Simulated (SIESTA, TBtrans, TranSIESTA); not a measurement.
# 9 atomic layers of ZnSe(001), Se-terminated, between Fe(100) leads: electron transport, part 2 of 4

How much does the conductance of 9 atomic layers of ZnSe(001), Se-terminated, between Fe(100) leads change when one lead's moments are turned? The current runs along the third cell vector; the first and last atoms are layers of the leads.

SIESTA 5.4.2, TranSIESTA 5.4.2 and TBtrans 5.4.2; LDA, numerical atomic orbitals (SZP), PseudoDojo norm-conserving files converted to PSML; Green functions with half-infinite leads (the session's first sound run).

So far. Step 2 (Bulk run of the lead): SIESTA lists orbital radii in bohr. The longest on the lead's atoms, 6.52 bohr, is 3.45 Å, so two such orbitals overlap up to 6.90 Å; the nearest atoms of layers two apart are 10.11 Å apart. The projectors of the pseudopotentials let the Hamiltonian reach a little farther than the overlap.

## 3. Self-consistent junction, 0 V, case parallel

This step: LDA, numerical atomic orbitals (SZP), PseudoDojo norm-conserving files converted to PSML; open system by non-equilibrium Green functions (TranSIESTA 5.4.2).

The scattering region is made self-consistent with the leads attached; the density comes from a contour in the complex plane, and the charge is free to flow in or out.

DEV.fdf

```
SystemLabel DEV
NumberOfAtoms 43
NumberOfSpecies 3
%block ChemicalSpeciesLabel
  1 26 Fe
  2 34 Se
  3 30 Zn
%endblock ChemicalSpeciesLabel
LatticeConstant 1.0 Ang
%block LatticeVectors
  4.002224 0.000000 0.000000
  0.000000 4.002224 0.000000
  0.000000 0.000000 37.583970
%endblock LatticeVectors
AtomicCoordinatesFormat Ang
%block AtomicCoordinatesAndAtomicSpecies
  0.000000 0.000000 0.707500 1
  2.001112 2.001112 0.707500 1
  2.001112 0.000000 2.122500 1
  0.000000 2.001112 2.122500 1
  0.000000 0.000000 3.537500 1
  2.001112 2.001112 3.537500 1
  2.001112 0.000000 4.952500 1
  0.000000 2.001112 4.952500 1
  0.000000 0.000000 6.367500 1
  2.001112 2.001112 6.367500 1
  2.001112 0.000000 7.782500 1
  0.000000 2.001112 7.782500 1
  0.000000 0.000000 9.197500 1
  2.001112 2.001112 9.197500 1
  2.001112 0.000000 10.612500 1
  0.000000 2.001112 10.612500 1
  0.000000 0.000000 12.272485 2
  2.001112 0.000000 13.725485 3
  2.001112 2.001112 15.178485 2
  0.000000 2.001112 16.631485 3
  0.000000 0.000000 18.084485 2
  2.001112 0.000000 19.537485 3
  2.001112 2.001112 20.990485 2
  0.000000 2.001112 22.443485 3
  0.000000 0.000000 23.896485 2
  2.001112 0.000000 25.556470 1
  0.000000 2.001112 25.556470 1
  0.000000 0.000000 26.971470 1
  2.001112 2.001112 26.971470 1
  2.001112 0.000000 28.386470 1
  0.000000 2.001112 28.386470 1
  0.000000 0.000000 29.801470 1
  2.001112 2.001112 29.801470 1
  2.001112 0.000000 31.216470 1
  0.000000 2.001112 31.216470 1
  0.000000 0.000000 32.631470 1
  2.001112 2.001112 32.631470 1
  2.001112 0.000000 34.046470 1
  0.000000 2.001112 34.046470 1
  0.000000 0.000000 35.461470 1
  2.001112 2.001112 35.461470 1
  2.001112 0.000000 36.876470 1
  0.000000 2.001112 36.876470 1
%endblock AtomicCoordinatesAndAtomicSpecies
%block DM.InitSpin
  1 2.50
  2 2.50
  3 2.50
  4 2.50
  5 2.50
  6 2.50
  7 2.50
  8 2.50
  9 2.50
  10 2.50
  11 2.50
  12 2.50
  13 2.50
  14 2.50
  15 2.50
  16 2.50
  26 2.50
  27 2.50
  28 2.50
  29 2.50
  30 2.50
  31 2.50
  32 2.50
  33 2.50
  34 2.50
  35 2.50
  36 2.50
  37 2.50
  38 2.50
  39 2.50
  40 2.50
  41 2.50
  42 2.50
  43 2.50
%endblock DM.InitSpin
XC.Functional LDA
XC.Authors PW92
PAO.BasisSize SZP
PAO.EnergyShift 0.01 Ry
PAO.SplitNorm 0.15
Mesh.Cutoff 300 Ry
ElectronicTemperature 300 K
Spin polarized
MaxSCFIterations 200
SCF.MustConverge true
SCF.DM.Tolerance 0.002
SCF.H.Tolerance 0.03 eV
TS.SCF.DM.Tolerance 0.0001
TS.SCF.H.Tolerance 2.205e-04 Ry
SCF.Mixer.Method Pulay
SCF.Mixer.Weight 0.05
SCF.Mixer.History 10
WriteMullikenPop 1
%block kgrid.MonkhorstPack
  6 0 0 0.0
  0 6 0 0.0
  0 0 2 0.0
%endblock kgrid.MonkhorstPack
%block TS.Elecs
  Left
  Right
%endblock TS.Elecs
%block TS.Elec.Left
  HS ELEC.TSHS
  DM-init bulk
  chemical-potential Left
  semi-inf-direction -A3
  electrode-position 1
  bulk true
  Eta 0.0001 eV
  Out-of-core true
  tbt.Out-of-core false
%endblock TS.Elec.Left
%block TS.Elec.Right
  HS ELEC.TSHS
  DM-init bulk
  chemical-potential Right
  semi-inf-direction +A3
  electrode-position end -1
  bulk true
  Eta 0.0001 eV
  Out-of-core true
  tbt.Out-of-core false
%endblock TS.Elec.Right
%block TS.ChemPots
  Left
  Right
%endblock TS.ChemPots
%block TS.ChemPot.Left
  mu V/2
  contour.eq
    begin
      C-Left
      T-Left
    end
%endblock TS.ChemPot.Left
%block TS.Contour.C-Left
  part circle
  from -150.0 eV + V/2 to -10 kT + V/2
  points 40
  method g-legendre
%endblock TS.Contour.C-Left
%block TS.Contour.T-Left
  part tail
  from prev to inf
  points 10
  method g-fermi
%endblock TS.Contour.T-Left
%block TS.ChemPot.Right
  mu -V/2
  contour.eq
    begin
      C-Right
      T-Right
    end
%endblock TS.ChemPot.Right
%block TS.Contour.C-Right
  part circle
  from -150.0 eV - V/2 to -10 kT - V/2
  points 40
  method g-legendre
%endblock TS.Contour.C-Right
%block TS.Contour.T-Right
  part tail
  from prev to inf
  points 10
  method g-fermi
%endblock TS.Contour.T-Right
TS.Elecs.Neglect.Principal true
TS.Contours.Eq.Pole 2.5 eV
%block TS.Contours.nEq
  neq
%endblock TS.Contours.nEq
%block TS.Contour.nEq.neq
  part line
  from -|V|/2 - 5 kT to |V|/2 + 5 kT
  delta 0.02 eV
  method mid-rule
%endblock TS.Contour.nEq.neq
Diag.ParallelOverK true
SaveElectrostaticPotential true
DM.UseSaveDM true
SolutionMethod transiesta
TS.Voltage 0 eV
TS.SCF.dQ.Converge false
TS.Contours.nEq.Eta 0.005 eV
```

On the command line:

```sh
> OMP_NUM_THREADS=1 mpirun -n 4 siesta DEV.fdf > parallel.scf0.out
```

The program printed:

```text
[the stored log is cut in its middle, and the cycles with open boundaries fall in the cut; a charge line ahead of the cut is that of the start]
[set-up: chosen lines alone; mixer, timer, moment and ruler lines and repeats of a warning are left out throughout]
                           *  WELCOME TO SIESTA  *
reinit: Reading from file DEV.fdf
reinit: System Label: DEV
Semicore shell(s) with  8 electrons included in the valence for Fe
Semicore shell(s) with 10 electrons included in the valence for Se
Semicore shell(s) with  8 electrons included in the valence for Zn
# WARNING: This information might be incomplete!
siesta: System type = bulk
initatomlists: Number of atoms, orbitals, and projectors:     43   564   774
redata: Spin configuration                          = collinear
redata: Mesh Cutoff                                 =   300.0000 Ry
redata: Max. number of SCF Iter                     =      200
Total number of electrons:   704.000000
siesta: k-grid: Number of k-points = 46
Electrode: Left has very few k-points in the semi-infinite direction, at least 20 is recommended.
ts: Voltage                                         =    0.0000 Volts
ts: Electronic temperature                          =  300.000000 K
ts: Solution method                                 =    BTD
ts:           >> Electrodes <<
ts: >> Left
ts:   Semi-infinite direction for electrode         = negative wrt. E3
ts:   Chemical shift                                =    0.000000 eV
ts:   Electronic temperature                        =  300.000000 K
ts:   Bulk H, S in electrode region                 =    T
ts: >> Right
ts:   Semi-infinite direction for electrode         = positive wrt. E3
ts:   Chemical shift                                =    0.000000 eV
ts:   Electronic temperature                        =  300.000000 K
ts:   Bulk H, S in electrode region                 =    T
ts:            >> Residual contour <<
ts:    Number of poles                              =   16
ts:          >> Equilibrium contour <<
 Left principal cell is perfect!
 Right principal cell is perfect!
Attempting to read DM, EDM from TSDE file... Failed...
Attempting to read DM from file... Failed...
transiesta: Initialization run using siesta
InitMesh: MESH = 48 x 48 x 400 = 921600
InitMesh: Mesh cutoff (required, used) =   300.000   313.052 Ry
[...]
iscf     Eharris(eV)        E_KS(eV)     FreeEng(eV)     dDmax    Ef(eV) dHmax(eV)
   scf:    1  -120372.984289  -143511.711441  -143511.865838  0.975077 -1.513679**********
   scf:    2  1268226.055092   280830.947518   280830.920430  6.060917-16.942232**********
   scf:    3  -185922.257477  -114674.163167  -114674.270251  5.974259 -1.180899**********
   scf:    4  -161527.784625  -152275.847913  -152275.958061  1.624571 -3.298480559.293744
   scf:    5  -149970.730817  -152196.450303  -152196.577539  0.390273 -3.207652684.958482
   scf:    6  -143896.390906  -152754.560173  -152754.637205  0.345388 -1.972360536.317415
   scf:    7  -153475.233262  -153155.132895  -153155.206361  0.105842 -2.041422477.775518
   scf:    8  -154856.043001  -154092.632259  -154092.708528  0.170589 -2.306028329.021478
   scf:    9  -155298.267346  -154867.410751  -154867.491931  0.136821 -2.930402146.606965
   scf:   10  -154919.659670  -154899.368786  -154899.454826  0.052183 -3.019594126.941958
   scf:   11  -154584.736970  -154938.921496  -154939.003936  0.207886 -3.930358 93.741474
   scf:   12  -154857.743321  -154902.531873  -154902.608667  0.035052 -4.262579116.572217
   scf:   13  -154736.181001  -154973.962094  -154974.059281  0.189385 -4.423541 97.748514
   scf:   14  -155040.868951  -155024.737473  -155024.830242  0.073910 -4.230289 27.987342
   scf:   15  -154996.670270  -155014.195664  -155014.292952  0.049841 -4.492373 51.573484
   scf:   16  -155025.984237  -155028.437656  -155028.534504  0.039538 -4.652612  7.379387
   scf:   17  -155029.491676  -155029.243505  -155029.342337  0.013456 -4.634727  5.321576
   scf:   18  -155029.505834  -155029.460888  -155029.560554  0.006500 -4.631712  1.614344
   scf:   19  -155029.250507  -155029.419669  -155029.519139  0.007235 -4.652120  3.195009
   scf:   20  -155029.426929  -155029.482224  -155029.581595  0.007129 -4.626318  2.524871
   scf:   21  -155029.556167  -155029.554272  -155029.654668  0.006140 -4.601942  1.081256
   scf:   22  -155029.568685  -155029.564340  -155029.664691  0.001417 -4.604078  0.308904
   scf:   23  -155029.570776  -155029.567865  -155029.668171  0.000641 -4.608747  0.366201
   scf:   24  -155029.574457  -155029.572353  -155029.672697  0.001649 -4.608492  0.388288
   scf:   25  -155029.581800  -155029.577470  -155029.677710  0.000958 -4.608980  0.137896
   scf:   26  -155029.587425  -155029.582589  -155029.682627  0.001420 -4.605716  0.211598
   scf:   27  -155029.589842  -155029.586596  -155029.686388  0.001814 -4.599296  0.182329
   scf:   28  -155029.588011  -155029.587451  -155029.687112  0.000804 -4.596582  0.318002
   scf:   29  -155029.591197  -155029.589332 
[... cut ...]
[...]
transiesta: Charge distribution, target =    704.00000
Total charge                  [Q]  :    389.18545    314.81546    704.00091
Device                        [D]  :    171.40993    147.65115
Left                          [E1] :   108.18047     82.88613
Left                 / device [C1] :     0.50024      0.44930
Right                         [E2] :   108.18047     82.88613
Right                / device [C2] :     0.45521      0.46849
Other                         [O]  :      0.45914      0.47427
Excess charge                [dQ]  :  9.07713E-04
[...]
siesta: Final energy (eV):
siesta:  Band Struct. =  -26387.679745
siesta:       Kinetic =   74357.566435
siesta:       Hartree =  189029.855440
siesta:         Edftu =       0.000000
siesta:       Eso     =       0.000000
siesta:    Ext. field =       0.000000
siesta:         Exch. =  -20292.904736
siesta:         Corr. =   -1672.505101
siesta:     Bulk bias =       0.000000
siesta:   Exch.-corr. =  -21965.409837
siesta:  Ion-electron = -457290.450156
siesta:       Ion-ion =   60837.467946
siesta:       Ekinion =       0.000000
siesta: D3 dispersion =       0.000000
siesta:         Total = -155030.970173
ts:         E-dN  =       0.000000
ts:     Band Stru =  -12479.933296
ts:       Kinetic =   36559.098458
ts:      Ion-elec = -452411.218286
ts:         Total = -187950.206280
siesta:         Fermi =      -4.596243
[...]
WARNING: BASIS_ENTHALPY and BASIS_HARRIS_ENTHALPY files are deprecated. They will be removed in future releases.
[...]
Job completed
Job completed
```

Wall time 22 min (4 MPI ranks of Arm Neoverse V1, shared host); peak memory 1.4 GiB.

This step gave:

| Quantity | Value |
| --- | --- |
| orbitals | 564 |
| excess charge of the open region | 9.08e-4 e |

Mulliken moment by element, in μB:

```csv
element,atoms,mean,spread (r.m.s.),least,largest
Fe,34,2.18,0.19,2.09,2.71
Se,5,0.01,0.01,0.00,0.03
Zn,4,0.01,0.01,0.00,0.02
```

The atoms farthest from the mean of their element:

```csv
atom,"x, y, z (Å)",Mulliken moment (μB)
Fe15,"2.00, 0.00, 10.61",2.71
Fe27,"0.00, 2.00, 25.56",2.71
Fe26,"2.00, 0.00, 25.56",2.67
Fe16,"0.00, 2.00, 10.61",2.67
Fe31,"0.00, 2.00, 28.39",2.09
Fe30,"2.00, 0.00, 28.39",2.10
Fe28,"0.00, 0.00, 26.97",2.10
Fe14,"2.00, 2.00, 9.20",2.27
```

The open region is not held to a fixed charge; it ends 9.1e-4 electron over neutrality, which is small.

(Continued in part 3 of 4.)

[Logs are printed without paths, hosts, clocks, repeated set-up lines and the standing remarks that a program may print on its own settings, such as how far it seeks lower states.]

[Hosts, paths, dates, database ids (printed as entryN), source tags and the programs' standing remarks are cut or masked in the printed files.]

[The hand estimate by Mott's formula is printed only where it lies within 25 % of the full integral.]
